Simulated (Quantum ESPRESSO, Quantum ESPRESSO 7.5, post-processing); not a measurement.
**1T-NiSe2, 1 layer: vacuum convergence**

Aim: how far one choice must go before the vacuum level and the energy of 1T-NiSe2, 1 layer stand still, and what it costs.

Main program and level: Quantum ESPRESSO 7.5; plane-wave DFT, PBE, PseudoDojo norm-conserving pseudopotentials.

Report form: the programs' logs are mostly left out.

## 1. The structure

The cell holds 3 atoms: 2 Se and 1 Ni. Its edges and angles: a = 3.550 Å, b = 3.550 Å, c = 26.241 Å, α = 90.0°, β = 90.0°, γ = 120.0°. It derives from NiSe2. Vacuum lies along c.

This run has no spin polarisation, although Ni can carry a moment. A spin-polarised state was not tried and may lie lower.

## 2. Ground state: 24 Å of vacuum

The first run is the reference of the series.

File c0.in:

```
&control
  prefix = 'c0'
  outdir = './out'
  pseudo_dir = './pseudo'
  calculation = 'scf'
  tprnfor = .true.
/
&system
  ibrav = 0
  nat = 3
  ntyp = 2
  ecutwfc = 90
  ecutrho = 360
  occupations = 'smearing'
  smearing = 'fd'
  degauss = 0.004
/
&electrons
  conv_thr = 1e-07
  mixing_beta = 0.4
  electron_maxstep = 120
  mixing_mode = 'local-TF'
/
ATOMIC_SPECIES
  Se  78.9710  Se.dojo-sr-pbe-0.4.1-standard.upf
  Ni  58.6934  Ni.dojo-sr-pbe-0.4.1-standard.upf
CELL_PARAMETERS angstrom
  3.55000000000000 0.00000000000000 0.00000000000000
  -1.77500000000000 3.07439018343476 0.00000000000000
  0.00000000000000 0.00000000000000 26.24148403221318
ATOMIC_POSITIONS crystal
  Se  0.666666666667 0.333333333333 0.457291210561
  Ni  0.000000000000 0.000000000000 0.500000000000
  Se  0.333333333333 0.666666666667 0.542708789439
K_POINTS automatic
  12 12 1 0 0 0
```

On the command line:

```
OMP_NUM_THREADS=1 mpirun -n 4 pw.x -nk 4 -in c0.in > c0.out
```

Wall time 1.9 min (4 MPI ranks of Arm Neoverse V2, shared host); peak memory 1.2 GiB.

Read from the output:

```
free energy                          : -11164.3615 eV
energy at zero smearing              : -11164.3602 eV
Fermi energy                         : -1.570 eV
valence top, on the run's zero       : -1.761 eV
conduction bottom, on the run's zero : -1.404 eV
gap by band count                    : 0.3570 eV
```

The program's own clock; routines nest. Time by routine:

| routine | wall time (s) | calls |
| --- | --- | --- |
| PWSCF | 116 | 1 |
| electrons | 112.8 | 1 |
| c_bands | 77.27 | 15 |
| cegterg | 72.56 | 75 |
| h_psi | 60.63 | 570 |
| fftw | 58.53 | 13776 |
| vloc_psi | 53.58 | 570 |
| mix_rho | 20.45 | 15 |
| ffts | 12.91 | 1661 |
| sum_band | 12.35 | 15 |
| calbec | 3.69 | 590 |
| add_vuspsi | 3.49 | 570 |
| h_psi:calbec | 3.38 | 570 |
| v_of_rho | 2.43 | 16 |

The run needed 15 iterations to bring the estimated error under 1e-07 Ry; the largest force on any atom, held or free, is 1.29 eV/Å.

## 3. Potential by pp.x

plot_num = 11 writes the bare and Hartree potential. It leaves out exchange and correlation, which fade slowly, so it flattens close to the surface.

File c0.pot.in:

```
&inputpp
  prefix = 'c0'
  outdir = './out'
  filplot = 'c0.pot.dat'
  plot_num = 11
/
```

On the command line:

```
OMP_NUM_THREADS=1 mpirun -n 4 pp.x -in c0.pot.in > c0.pot.out
```

Elapsed: 0.92 s, on 4 MPI ranks; peak memory 0.09 GiB; 3.4 s of CPU time.

Read from the output:

```
potential in the middle of the vacuum, over the valence top : 5.057 eV
```

Electrostatic potential energy of an electron; zero at the highest filled level of the SCF mesh. Table of potential energy, planar mean by z:

| z (Å) | potential energy, planar mean (eV) |
| --- | --- |
| 0 | 5.06 |
| 1 | 5.06 |
| 2 | 5.06 |
| 3 | 5.06 |
| 4 | 5.06 |
| 5 | 5.06 |
| 6 | 5.06 |
| 7 | 5.06 |
| 8 | 5.06 |
| 9 | 5.05 |
| 10 | 4.90 |
| 11 | 2.50 |
| 12 | -11.7 |
| 13 | -13.9 |
| 14 | -11.0 |
| 15 | -0.0718 |
| 16 | 4.76 |
| 17 | 5.04 |
| 18 | 5.06 |
| 19 | 5.06 |
| 20 | 5.06 |
| 21 | 5.06 |
| 22 | 5.06 |
| 23 | 5.06 |
| 24 | 5.06 |
| 25 | 5.06 |
| 26 | 5.06 |

Inside the slab this potential holds the local part of the pseudopotentials, which can be repulsive at the nuclei; only its value in the vacuum has a meaning of its own.

## 4. Self-consistent run: 18 Å of vacuum

c2.in, as its differences from the input of step 2:

```diff
@@ -1,3 +1,3 @@
 &control
-  prefix = 'c0'
+  prefix = 'c2'
   outdir = './out'
@@ -29,7 +29,7 @@
   -1.77500000000000 3.07439018343476 0.00000000000000
-  0.00000000000000 0.00000000000000 26.24148403221318
+  0.00000000000000 0.00000000000000 20.24148403221318
 ATOMIC_POSITIONS crystal
-  Se  0.666666666667 0.333333333333 0.457291210561
+  Se  0.666666666667 0.333333333333 0.444631430466
   Ni  0.000000000000 0.000000000000 0.500000000000
-  Se  0.333333333333 0.666666666667 0.542708789439
+  Se  0.333333333333 0.666666666667 0.555368569534
 K_POINTS automatic
```

On the command line:

```
OMP_NUM_THREADS=1 mpirun -n 4 pw.x -nk 4 -in c2.in > c2.out
```

The job ended after 76 s (4 MPI ranks; peak memory 0.97 GiB; 5.1 min of CPU time).

Numbers from this step:

```
Fermi energy                         : -0.5929 eV
valence top, on the run's zero       : -0.7848 eV
conduction bottom, on the run's zero : -0.4278 eV
```

The program's own clock; routines nest. Time by routine:

| routine | wall time (s) | calls |
| --- | --- | --- |
| PWSCF | 75.82 | 1 |
| electrons | 73.33 | 1 |
| c_bands | 51.15 | 13 |
| cegterg | 47.59 | 65 |
| h_psi | 39.95 | 468 |
| fftw | 38.75 | 11812 |
| vloc_psi | 35.33 | 468 |
| mix_rho | 12.02 | 13 |
| sum_band | 8.26 | 13 |
| ffts | 7.33 | 1345 |
| calbec | 2.45 | 488 |
| add_vuspsi | 2.28 | 468 |
| h_psi:calbec | 2.22 | 468 |
| init_run | 1.88 | 1 |

## 5. Electrostatic potential

File c2.pot.in:

```
&inputpp
  prefix = 'c2'
  outdir = './out'
  filplot = 'c2.pot.dat'
  plot_num = 11
/
```

On the command line:

```
OMP_NUM_THREADS=1 mpirun -n 4 pp.x -in c2.pot.in > c2.pot.out
```

The job ended after 0.86 s (4 MPI ranks; peak memory 0.14 GiB).

Counted from each run's own zero (the valence top), the vacuum level differs from the first run's by +0 meV.

## 6. SCF with pw.x: 14 Å of vacuum

c4.in, as its differences from the input of step 4:

```diff
@@ -1,3 +1,3 @@
 &control
-  prefix = 'c2'
+  prefix = 'c4'
   outdir = './out'
@@ -29,7 +29,7 @@
   -1.77500000000000 3.07439018343476 0.00000000000000
-  0.00000000000000 0.00000000000000 20.24148403221318
+  0.00000000000000 0.00000000000000 16.24148403221318
 ATOMIC_POSITIONS crystal
-  Se  0.666666666667 0.333333333333 0.444631430466
+  Se  0.666666666667 0.333333333333 0.430995097869
   Ni  0.000000000000 0.000000000000 0.500000000000
-  Se  0.333333333333 0.666666666667 0.555368569534
+  Se  0.333333333333 0.666666666667 0.569004902131
 K_POINTS automatic
```

On the command line:

```
OMP_NUM_THREADS=1 mpirun -n 4 pw.x -nk 4 -in c4.in > c4.out
```

Elapsed: 54 s, on 4 MPI ranks; peak memory 0.79 GiB.

Numbers from this step:

| Property | Result |
| --- | --- |
| energy at zero smearing | -11164.3601 eV |
| Fermi energy | 0.4587 eV |
| valence top, on the run's zero | 0.2668 eV |
| conduction bottom, on the run's zero | 0.6238 eV |

The program's own clock; routines nest. Time by routine:

| routine | wall time (s) | calls |
| --- | --- | --- |
| PWSCF | 53.79 | 1 |
| electrons | 51.74 | 1 |
| c_bands | 36.53 | 12 |
| cegterg | 34.21 | 60 |
| h_psi | 28.78 | 393 |
| fftw | 27.8 | 10792 |
| vloc_psi | 25.44 | 393 |
| mix_rho | 7.85 | 12 |
| sum_band | 5.9 | 12 |
| ffts | 4.74 | 1113 |
| calbec | 1.8 | 413 |
| add_vuspsi | 1.64 | 393 |
| h_psi:calbec | 1.61 | 393 |
| init_run | 1.54 | 1 |

## 7. Electrostatic potential

File c4.pot.in:

```
&inputpp
  prefix = 'c4'
  outdir = './out'
  filplot = 'c4.pot.dat'
  plot_num = 11
/
```

On the command line:

```
OMP_NUM_THREADS=1 mpirun -n 4 pp.x -in c4.pot.in > c4.pot.out
```

It took 0.81 s on 4 MPI ranks; peak memory 0.14 GiB.

Counted from each run's own zero (the valence top), the vacuum level differs from the first run's by +1 meV.

## 8. Self-consistent run: 12 Å of vacuum

c6.in, as its differences from the input of step 6:

```diff
@@ -1,3 +1,3 @@
 &control
-  prefix = 'c4'
+  prefix = 'c6'
   outdir = './out'
@@ -29,7 +29,7 @@
   -1.77500000000000 3.07439018343476 0.00000000000000
-  0.00000000000000 0.00000000000000 16.24148403221318
+  0.00000000000000 0.00000000000000 14.24148403221318
 ATOMIC_POSITIONS crystal
-  Se  0.666666666667 0.333333333333 0.430995097869
+  Se  0.666666666667 0.333333333333 0.421304408054
   Ni  0.000000000000 0.000000000000 0.500000000000
-  Se  0.333333333333 0.666666666667 0.569004902131
+  Se  0.333333333333 0.666666666667 0.578695591946
 K_POINTS automatic
```

On the command line:

```
OMP_NUM_THREADS=1 mpirun -n 4 pw.x -nk 4 -in c6.in > c6.out
```

The job ended after 50 s (4 MPI ranks; peak memory 0.73 GiB; 3.3 min of CPU time).

Numbers from this step:

* free energy: -11164.3614 eV
* Fermi energy: 1.207 eV
* valence top, on the run's zero: 1.015 eV
* conduction bottom, on the run's zero: 1.372 eV
* gap by band count: 0.3569 eV

The program's own clock; routines nest. Time by routine:

| routine | wall time (s) | calls |
| --- | --- | --- |
| PWSCF | 49.79 | 1 |
| electrons | 47.87 | 1 |
| c_bands | 33.84 | 12 |
| cegterg | 31.38 | 60 |
| h_psi | 26.8 | 372 |
| fftw | 26.33 | 10704 |
| vloc_psi | 23.92 | 372 |
| mix_rho | 6.92 | 12 |
| sum_band | 5.68 | 12 |
| ffts | 4.33 | 1053 |
| calbec | 1.55 | 392 |
| init_run | 1.46 | 1 |
| add_vuspsi | 1.41 | 372 |
| h_psi:calbec | 1.38 | 372 |

## 9. Electrostatic potential

File c6.pot.in:

```
&inputpp
  prefix = 'c6'
  outdir = './out'
  filplot = 'c6.pot.dat'
  plot_num = 11
/
```

On the command line:

```
OMP_NUM_THREADS=1 mpirun -n 4 pp.x -in c6.pot.in > c6.pot.out
```

The job ended after 0.8 s (4 MPI ranks; peak memory 0.14 GiB; 2.9 s of CPU time).

This step gave:

```
potential in the middle of the vacuum, over the valence top : 5.056 eV
```

Counted from each run's own zero (the valence top), the vacuum level differs from the first run's by -0 meV.

## 10. Self-consistent run: 10 Å of vacuum

c8.in, as its differences from the input of step 8:

```diff
@@ -1,3 +1,3 @@
 &control
-  prefix = 'c6'
+  prefix = 'c8'
   outdir = './out'
@@ -29,7 +29,7 @@
   -1.77500000000000 3.07439018343476 0.00000000000000
-  0.00000000000000 0.00000000000000 14.24148403221318
+  0.00000000000000 0.00000000000000 12.24148403221318
 ATOMIC_POSITIONS crystal
-  Se  0.666666666667 0.333333333333 0.421304408054
+  Se  0.666666666667 0.333333333333 0.408447210064
   Ni  0.000000000000 0.000000000000 0.500000000000
-  Se  0.333333333333 0.666666666667 0.578695591946
+  Se  0.333333333333 0.666666666667 0.591552789936
 K_POINTS automatic
```

On the command line:

```
OMP_NUM_THREADS=1 mpirun -n 4 pw.x -nk 4 -in c8.in > c8.out
```

Wall time 40 s (4 MPI ranks); peak memory 0.63 GiB; 2.6 min of CPU time.

This step gave:

- free energy: -11164.3612 eV
- energy at zero smearing: -11164.3599 eV
- Fermi energy: 2.200 eV
- valence top, on the run's zero: 2.008 eV
- conduction bottom, on the run's zero: 2.366 eV
- gap by band count: 0.3571 eV

The program's own clock; routines nest. Time by routine:

| routine | wall time (s) | calls |
| --- | --- | --- |
| PWSCF | 39.07 | 1 |
| electrons | 37.46 | 1 |
| c_bands | 26.54 | 12 |
| cegterg | 24.49 | 60 |
| h_psi | 20.61 | 302 |
| fftw | 20.1 | 10622 |
| vloc_psi | 18.22 | 302 |
| mix_rho | 5.39 | 12 |
| sum_band | 4.36 | 12 |
| ffts | 3.27 | 1019 |
| calbec | 1.3 | 322 |
| init_run | 1.22 | 1 |
| add_vuspsi | 1.17 | 302 |
| h_psi:calbec | 1.15 | 302 |

## 11. Electrostatic potential

File c8.pot.in:

```
&inputpp
  prefix = 'c8'
  outdir = './out'
  filplot = 'c8.pot.dat'
  plot_num = 11
/
```

On the command line:

```
OMP_NUM_THREADS=1 mpirun -n 4 pp.x -in c8.pot.in > c8.pot.out
```

Wall time 0.76 s (4 MPI ranks); peak memory 0.14 GiB.

Numbers from this step:

```
potential in the middle of the vacuum, over the valence top : 5.053 eV
```

Counted from each run's own zero (the valence top), the vacuum level differs from the first run's by -3 meV.

## 12. SCF with pw.x: 8 Å of vacuum

c10.in, as its differences from the input of step 10:

```diff
@@ -1,3 +1,3 @@
 &control
-  prefix = 'c8'
+  prefix = 'c10'
   outdir = './out'
@@ -29,7 +29,7 @@
   -1.77500000000000 3.07439018343476 0.00000000000000
-  0.00000000000000 0.00000000000000 12.24148403221318
+  0.00000000000000 0.00000000000000 10.24148403221318
 ATOMIC_POSITIONS crystal
-  Se  0.666666666667 0.333333333333 0.408447210064
+  Se  0.666666666667 0.333333333333 0.390568396867
   Ni  0.000000000000 0.000000000000 0.500000000000
-  Se  0.333333333333 0.666666666667 0.591552789936
+  Se  0.333333333333 0.666666666667 0.609431603133
 K_POINTS automatic
```

On the command line:

```
OMP_NUM_THREADS=1 mpirun -n 4 pw.x -nk 4 -in c10.in > c10.out
```

Wall time 29 s (4 MPI ranks); peak memory 0.55 GiB.

This step gave:

| Quantity | Value |
| --- | --- |
| free energy | -11164.3596 eV |
| energy at zero smearing | -11164.3582 eV |
| Fermi energy | 3.588 eV |
| valence top, on the run's zero | 3.397 eV |
| conduction bottom, on the run's zero | 3.753 eV |
| gap by band count | 0.3567 eV |

The program's own clock; routines nest. Time by routine:

| routine | wall time (s) | calls |
| --- | --- | --- |
| PWSCF | 28.36 | 1 |
| electrons | 26.97 | 1 |
| c_bands | 19.56 | 11 |
| cegterg | 17.72 | 55 |
| h_psi | 14.97 | 240 |
| fftw | 14.75 | 9450 |
| vloc_psi | 13.23 | 240 |
| sum_band | 3.29 | 11 |
| mix_rho | 3.21 | 11 |
| ffts | 1.94 | 735 |
| init_run | 1.04 | 1 |
| calbec | 0.96 | 260 |
| v_of_rho | 0.86 | 12 |
| add_vuspsi | 0.85 | 240 |

## 13. Potential by pp.x

File c10.pot.in:

```
&inputpp
  prefix = 'c10'
  outdir = './out'
  filplot = 'c10.pot.dat'
  plot_num = 11
/
```

On the command line:

```
OMP_NUM_THREADS=1 mpirun -n 4 pp.x -in c10.pot.in > c10.pot.out
```

Run time: 0.74 s. Hardware: 4 MPI ranks; peak memory 0.14 GiB; 2.7 s of CPU time.

This step gave:

```
potential in the middle of the vacuum, over the valence top : 5.034 eV
```

Counted from each run's own zero (the valence top), the vacuum level differs from the first run's by -23 meV.

## 14. The series side by side

All levels:

| level | vacuum level over the valence top (eV) | its change from the first (meV) | energy from the first (meV an atom) | SCF iterations | wall time (s) | peak memory (GiB) | CPU time (s) |
| --- | --- | --- | --- | --- | --- | --- | --- |
| 24 Å of vacuum | 5.057 | 0 | 0 | 15 | 116.5 | 1.16 | 465.7 |
| 18 Å of vacuum | 5.057 | 0.3613 | -0.003537 | 13 | 76.34 | 0.97 | 305.1 |
| 14 Å of vacuum | 5.057 | 0.7897 | 0.001134 | 12 | 54.3 | 0.79 | 216.9 |
| 12 Å of vacuum | 5.056 | -0.2178 | 0.006191 | 12 | 50.3 | 0.73 | 200.9 |
| 10 Å of vacuum | 5.053 | -3.239 | 0.07873 | 12 | 39.59 | 0.63 | 158.1 |
| 8 Å of vacuum | 5.034 | -22.76 | 0.6374 | 11 | 28.88 | 0.55 | 115.2 |

## 15. Outcome

```json
{
 "vacuum level over the valence top, 24 Å of vacuum": "5.057 eV",
 "cheapest step of the main series that, with all steps before it, keeps the vacuum level within 20 meV of the first": "10 Å of vacuum: -3 meV, 2.6 min of CPU time against 7.8 min",
 "setting with the largest shift of the level": "8 Å of vacuum: -23 meV"
}
```

What this shows: The cheapest step of the main series that, with all steps before it, keeps the vacuum level within 20 meV of the first is 10 Å of vacuum: -3 meV, 2.6 min of CPU time against 7.8 min. Over the series the energy moves by up to 0.637 meV an atom and the vacuum level by up to 23 meV. The level is read in the middle of the vacuum, where a short gap still holds the tails of both faces. The times come from a shared host and are rough. Peak memory is sampled during the run and can miss the peak. The geometry is as built, not relaxed.

[Logs are printed without paths, hosts, clocks, repeated set-up lines and the standing remarks that a program may print on its own settings, such as how far it seeks lower states.]

[Hosts, paths, dates, database ids (printed as entryN), source tags and the programs' standing remarks are cut or masked in the printed files.]

[Maps of the electrostatic potential energy from the unnamed code leave out the sawtooth potential of an applied field or a dipole correction, so their vacuum need not be flat; planar profiles and work functions include it.]
